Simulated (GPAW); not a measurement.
# ethane-1,2-diamine between two Au chains: converging a transmission

Wanted: a convergence study of zero-bias transport through ethane-1,2-diamine between two Au chains, with run times.

Method: GPAW LCAO, PAW setups; Landauer transmission from Green's functions with principal layers (ASE), zero bias, in GPAW 26.7.0.

## (1) The structure

The cell holds 22 atoms: 10 Au, 2 N, 8 H and 2 C. Cell: a = 9.000 Å, b = 9.000 Å, c = 30.985 Å, α = 90.0°, β = 90.0°, γ = 90.0°. Regions: left lead, 5 atoms (5 Au); channel, 12 atoms (2 N, 8 H and 2 C); right lead, 5 atoms (5 Au). Vacuum lies along a and b. The structure is stacked along c, and the current runs across the ab planes.

## (2) The reference run

All settings start at ordinary values; they are then varied in turn, with meshes following the cell where its length changes.

File run.py:

```python
import json
import numpy as np
from ase import Atoms
from ase.transport.calculators import TransportCalculator
from gpaw import GPAW, FermiDirac
from gpaw.lcao.tools import get_lcao_hamiltonian
from scipy.linalg import eigh

# The junction with lead layers at both ends, along the third cell vector
device = Atoms(
    ['Au', 'Au', 'Au', 'Au', 'Au', 'N', 'H', 'H', 'H', 'H', 'C', 'C', 'H', 'H', 'H', 'H', 'N', 'Au', 'Au', 'Au', 'Au', 'Au'],
    positions=[
        [4.50000, 4.50000, 1.30000],
        [4.50000, 4.50000, 3.90000],
        [4.50000, 4.50000, 6.50000],
        [4.50000, 4.50000, 9.10000],
        [4.50000, 4.50000, 11.70000],
        [4.03658, 4.50000, 13.65585],
        [3.42217, 5.31360, 13.68303],
        [3.42218, 3.68639, 13.68304],
        [5.54958, 5.38161, 14.79225],
        [5.54958, 3.61842, 14.79226],
        [4.90002, 4.50001, 14.83468],
        [4.09999, 4.50002, 16.15021],
        [3.45042, 3.61843, 16.19263],
        [3.45044, 5.38162, 16.19263],
        [5.57783, 3.68640, 17.30185],
        [5.57783, 5.31361, 17.30186],
        [4.96343, 4.50000, 17.32904],
        [4.50000, 4.50000, 19.28489],
        [4.50000, 4.50000, 21.88489],
        [4.50000, 4.50000, 24.48489],
        [4.50000, 4.50000, 27.08489],
        [4.50000, 4.50000, 29.68489]],
    cell=[[9.0, 0.0, 0.0], [0.0, 9.0, 0.0], [0.0, 0.0, 30.98489]],
    pbc=True)

# One principal layer of the lead: the first 3 atoms of the device
lead = Atoms(
    ['Au', 'Au', 'Au'],
    positions=[
        [4.50000, 4.50000, 1.30000],
        [4.50000, 4.50000, 3.90000],
        [4.50000, 4.50000, 6.50000]],
    cell=[[9.0, 0.0, 0.0], [0.0, 9.0, 0.0], [0.0, 0.0, 7.8]],
    pbc=True)

settings = dict(mode='lcao', basis='dzp', xc='PBE', h=0.18,
                occupations=FermiDirac(0.1), maxiter=250,
                mixer=dict(beta=0.1, nmaxold=8, weight=100.0),
                convergence=dict(density=0.0001))
energies = np.arange(-2, 2 + 1e-9, 0.05)
eta = 0.0001
n1, n2 = 1, 1
# k and -k transmit alike, so half of the mesh across the current serves
mesh = [(i, j) for i in range(n1) for j in range(n2) if (i, j) <= (-i % n1, -j % n2)]
weights = np.array([1 if (i, j) == (-i % n1, -j % n2) else 2 for i, j in mesh]) / (n1 * n2)

# [... helper functions left out ...]
fermi_lead = ground_state(lead, (1, 1, 15), 'lead.txt')
fermi_device = ground_state(device, (1, 1, 3), 'device.txt')
# [... loop over the mesh left out, but for ...]
        # Shift the lead onto the potential of the device's first layer
        shift = ((H[:, 0, 0] - H0[:, 0, 0]) / S0[0, 0]).real.mean()
# [...]
kT = 8.617333e-5 * 500
bias = [0.1, 0.2, 0.5, 1.0, 1.5, 2.0]
# [... integrals and printing left out ...]
```

Started as:

```sh
$ OMP_NUM_THREADS=1 OPENBLAS_NUM_THREADS=2 python run.py
```

What it wrote:

```text
basis functions: device 242, principal layer 45
Fermi level: lead -4.6464 eV, device -3.5814 eV; lead shifted by -0.0194 eV
largest coupling past the next layer 2.46e-07 eV, largest misfit of the first layer 0.076 eV
  E-E_F (eV)   T (one spin)  [channel counts left out]
    -2.000    3.9991e-03
    -1.950    4.9284e-03
    -1.900    6.9343e-03
    -1.850    9.2284e-03
    -1.800    1.1547e-02
    -1.750    1.3795e-02
    -1.700    1.5943e-02
    -1.650    1.7995e-02
    -1.600    1.9972e-02
    -1.550    2.1906e-02
    -1.500    2.3840e-02
    -1.450    2.5831e-02
    -1.400    2.7963e-02
    -1.350    3.0373e-02
    -1.300    3.3317e-02
    -1.250    3.7358e-02
[...]
1.650    3.4015e-02
     1.700    3.4807e-02
     1.750    3.5687e-02
     1.800    3.6664e-02
     1.850    3.7748e-02
     1.900    3.8953e-02
     1.950    4.0292e-02
     2.000    4.1784e-02
conductance at 500 K: 0.046101 G0 a cell; thermopower 18.8 uV/K
current from the zero-bias T(E) at 0.1 V: 0.35834 uA
current from the zero-bias T(E) at 0.2 V: 0.72309 uA
current from the zero-bias T(E) at 0.5 V: 1.8583 uA
current from the zero-bias T(E) at 1.0 V: 3.5962 uA
current from the zero-bias T(E) at 1.5 V: 5.0032 uA
current from the zero-bias T(E) at 2.0 V: 6.2446 uA
```

Elapsed: 62 s, on 2 threads of Intel Xeon 6975P-C (Granite Rapids), shared host; peak memory 1.5 GiB.

This step gave:

* conductance: 0.04610 G₀
* largest coupling past the next principal layer: 2.46e-7 eV
* largest misfit of the first principal layer: 0.07567 eV
* shift that aligns the lead: -0.01945 eV
* basis functions of the junction: 242
* basis functions of a principal layer: 45
* transmission at the Fermi level (one spin): 0.04492

One spin. Transmission, zone mean against energy, zero at the Fermi level:

```
energy (eV)  transmission, zone mean
      -2.00                  0.00400
      -1.85                  0.00923
      -1.70                   0.0159
      -1.60                   0.0200
      -1.45                   0.0258
      -1.30                   0.0333
      -1.15                   0.0461
      -1.05                   0.0346
      -0.90                   0.0328
      -0.75                   0.0354
      -0.60                   0.0425
      -0.50                   0.0501
      -0.35                   0.0588
      -0.20                   0.0653
      -0.05                   0.0485
       0.00                   0.0449
       0.05                   0.0421
       0.20                   0.0365
       0.35                   0.0332
       0.50                   0.0312
       0.60                   0.0304
       0.75                   0.0297
       0.90                   0.0292
       1.05                   0.0293
       1.15                   0.0296
       1.30                   0.0304
       1.45                   0.0316
       1.60                   0.0333
       1.70                   0.0348
       1.85                   0.0377
       2.00                   0.0418
```

Not self-consistent under bias; the bias window is split evenly. Current through one cell, from the zero-bias transmission against bias:

```
bias (V)  current through one cell, from the zero-bias transmission (μA)
   0.100                                                           0.358
   0.200                                                           0.723
   0.500                                                            1.86
   1.000                                                            3.60
   1.500                                                            5.00
   2.000                                                            6.24
```

Couplings past the next layer reach 2.5e-7 eV, small enough to drop; the matrix elements of the cell's first layer differ from the bulk lead's by up to 0.076 eV. That layer keeps its own values in the calculation, and only beyond it is the lead taken as perfect. The Fermi levels of lead and junction count from different zeros of potential, one for each periodic cell; with both set to zero, the small remaining shift is what aligns them. Without spin-orbit coupling, which is large for these atoms, channel counts and T are those of the scalar-relativistic bands. By hand: G = 0.04610 × 77.48 μS = 3.57 μS, a resistance of 280 kΩ; at 0.1 V a linear junction would pass 0.357 μA, and the integral over the bias window gives 0.358 μA.

## (3) Varying the lead periods between scatterer and principal layer, 18 atoms: buffer = 0

Lead periods next to the scatterer let its potential die away before the semi-infinite lead is joined.

System of this step: ethane-1,2-diamine between two Au chains. The cell holds 18 atoms: 6 Au, 2 N, 8 H and 2 C. Cell: a = 9.000 Å, b = 9.000 Å, c = 20.585 Å, α = 90.0°, β = 90.0°, γ = 90.0°. Regions: left lead, 3 atoms (3 Au); channel, 12 atoms (2 N, 8 H and 2 C); right lead, 3 atoms (3 Au). Vacuum lies along a and b. The structure is stacked along c, and the current runs across the ab planes.

File run.py:

```python
import json
import numpy as np
from ase import Atoms
from ase.transport.calculators import TransportCalculator
from gpaw import GPAW, FermiDirac
from gpaw.lcao.tools import get_lcao_hamiltonian
from scipy.linalg import eigh

# The junction with lead layers at both ends, along the third cell vector
device = Atoms(
    ['Au', 'Au', 'Au', 'N', 'H', 'H', 'H', 'H', 'C', 'C', 'H', 'H', 'H', 'H', 'N', 'Au', 'Au', 'Au'],
    positions=[
        [4.50000, 4.50000, 1.30000],
        [4.50000, 4.50000, 3.90000],
        [4.50000, 4.50000, 6.50000],
        [4.03658, 4.50000, 8.45585],
        [3.42217, 5.31360, 8.48303],
        [3.42218, 3.68639, 8.48304],
        [5.54958, 5.38161, 9.59225],
        [5.54958, 3.61842, 9.59226],
        [4.90002, 4.50001, 9.63468],
        [4.09999, 4.50002, 10.95021],
        [3.45042, 3.61843, 10.99263],
        [3.45044, 5.38162, 10.99263],
        [5.57783, 3.68640, 12.10185],
        [5.57783, 5.31361, 12.10186],
        [4.96343, 4.50000, 12.12904],
        [4.50000, 4.50000, 14.08489],
        [4.50000, 4.50000, 16.68489],
        [4.50000, 4.50000, 19.28489]],
    cell=[[9.0, 0.0, 0.0], [0.0, 9.0, 0.0], [0.0, 0.0, 20.58489]],
    pbc=True)

# One principal layer of the lead: the first 3 atoms of the device
lead = Atoms(
    ['Au', 'Au', 'Au'],
    positions=[
        [4.50000, 4.50000, 1.30000],
        [4.50000, 4.50000, 3.90000],
        [4.50000, 4.50000, 6.50000]],
    cell=[[9.0, 0.0, 0.0], [0.0, 9.0, 0.0], [0.0, 0.0, 7.8]],
    pbc=True)

settings = dict(mode='lcao', basis='dzp', xc='PBE', h=0.18,
                occupations=FermiDirac(0.1), maxiter=250,
                mixer=dict(beta=0.1, nmaxold=8, weight=100.0),
                convergence=dict(density=0.0001))
energies = np.arange(-2, 2 + 1e-9, 0.05)
eta = 0.0001
n1, n2 = 1, 1
# k and -k transmit alike, so half of the mesh across the current serves
mesh = [(i, j) for i in range(n1) for j in range(n2) if (i, j) <= (-i % n1, -j % n2)]
weights = np.array([1 if (i, j) == (-i % n1, -j % n2) else 2 for i, j in mesh]) / (n1 * n2)

# [... helper functions left out ...]
fermi_lead = ground_state(lead, (1, 1, 15), 'lead.txt')
fermi_device = ground_state(device, (1, 1, 4), 'device.txt')
# [... loop over the mesh left out, but for ...]
        # Shift the lead onto the potential of the device's first layer
        shift = ((H[:, 0, 0] - H0[:, 0, 0]) / S0[0, 0]).real.mean()
# [...]
kT = 8.617333e-5 * 500
bias = [0.1, 0.2, 0.5, 1.0, 1.5, 2.0]
# [... integrals and printing left out ...]
```

What it wrote:

```text
basis functions: device 182, principal layer 45
Fermi level: lead -4.6464 eV, device -2.8434 eV; lead shifted by -0.2260 eV
largest coupling past the next layer 2.46e-07 eV, largest misfit of the first layer 2.228 eV
  E-E_F (eV)   T (one spin)  channels
    -2.000    1.1294e-02    3.0000
    -1.950    1.3045e-02    3.0000
    -1.900    1.4687e-02    3.0000
    -1.850    1.6232e-02    3.0000
    -1.800    1.7699e-02    3.0000
    -1.750    1.9110e-02    3.0000
    -1.700    2.0496e-02    3.0000
    -1.650    2.1892e-02    3.0000
    -1.600    2.3344e-02    3.0000
    -1.550    2.4911e-02    3.0000
    -1.500    2.6678e-02    5.0000
    -1.450    2.8786e-02    5.0000
    -1.400    3.1580e-02    5.0000
    -1.350    3.5066e-02    6.0000
    -1.300    3.7821e-02    6.0000
    -1.250    4.0678e-02    6.0000
[...]
1.650    3.9737e-02    1.0000
     1.700    4.0754e-02    1.0000
     1.750    4.1896e-02    1.0000
     1.800    4.3182e-02    1.0000
     1.850    4.4632e-02    1.0000
     1.900    4.6273e-02    1.0000
     1.950    4.8134e-02    1.0000
     2.000    5.0253e-02    1.0000
conductance at 500 K: 0.041546 G0 a cell; thermopower 11.89 uV/K
current from the zero-bias T(E) at 0.1 V: 0.32251 uA
current from the zero-bias T(E) at 0.2 V: 0.64871 uA
current from the zero-bias T(E) at 0.5 V: 1.6918 uA
current from the zero-bias T(E) at 1.0 V: 3.4348 uA
current from the zero-bias T(E) at 1.5 V: 4.901 uA
current from the zero-bias T(E) at 2.0 V: 6.4652 uA
```

The job ended after 43 s (2 threads; peak memory 1.1 GiB).

This step gave:

| Property | Result |
| --- | --- |
| conductance | 0.04155 G₀ |
| largest misfit of the first principal layer | 2.228 eV |
| shift that aligns the lead | -0.2260 eV |
| basis functions of the junction | 182 |
| transmission at the Fermi level (one spin) | 0.04097 |
| open channels of the lead at the Fermi level (one spin) | 1 |

One spin. The transmission, zone mean by energy, zero at the Fermi level:

```
energy (eV)  transmission, zone mean
      -2.00                   0.0113
      -1.85                   0.0162
      -1.70                   0.0205
      -1.60                   0.0233
      -1.45                   0.0288
      -1.30                   0.0378
      -1.15                   0.0463
      -1.05                   0.0495
      -1.00                   0.0497
      -0.90                   0.0488
      -0.75                   0.0445
      -0.60                   0.0574
      -0.50                   0.0253
      -0.35                   0.0779
      -0.20                   0.0533
      -0.05                   0.0430
       0.00                   0.0410
       0.05                   0.0394
       0.20                   0.0362
       0.35                   0.0344
       0.50                   0.0334
       0.60                   0.0346
       0.75                   0.0330
       0.90                   0.0332
       1.05                   0.0336
       1.15                   0.0341
       1.30                   0.0351
       1.45                   0.0367
       1.60                   0.0388
       1.70                   0.0408
       1.85                   0.0446
       2.00                   0.0503
```

Crossings of the lead's bands, unfolded to its shortest repeat. Table of open channels, zone mean by energy, zero at the Fermi level:

```
energy (eV)  open channels, zone mean
      -2.00                         3
      -1.85                         3
      -1.70                         3
      -1.60                         3
      -1.45                         5
      -1.30                         6
      -1.15                         6
      -1.05                         6
      -0.90                         4
      -0.75                         4
      -0.60                         4
      -0.50                         4
      -0.35                         3
      -0.20                         1
      -0.05                         1
       0.00                         1
       0.05                         1
       0.20                         1
       0.35                         1
       0.50                         1
       0.60                         1
       0.75                         1
       0.90                         1
       1.05                         1
       1.15                         1
       1.30                         1
       1.45                         1
       1.60                         1
       1.70                         1
       1.85                         1
       2.00                         1
```

Not self-consistent under bias; the bias window is split evenly. The current through one cell, from the zero-bias transmission by bias:

```
bias (V)  current through one cell, from the zero-bias transmission (μA)
   0.100                                                           0.323
   0.200                                                           0.649
   0.500                                                            1.69
   1.000                                                            3.43
   1.500                                                            4.90
   2.000                                                            6.47
```

The conductance, 0.0415 G₀, lies 10 % below that of the base run. Couplings past the next layer reach 2.5e-7 eV, small enough to drop; the matrix elements of the cell's first layer differ from the bulk lead's by up to 2.2 eV. That layer keeps its own values in the calculation, and only beyond it is the lead taken as perfect.

(Continued in part 2 of 6.)

[Logs are printed without paths, hosts, clocks, repeated set-up lines and the standing remarks that a program may print on its own settings, such as how far it seeks lower states.]

[Hosts, paths, dates, database ids (printed as entryN), source tags and the programs' standing remarks are cut or masked in the printed files.]
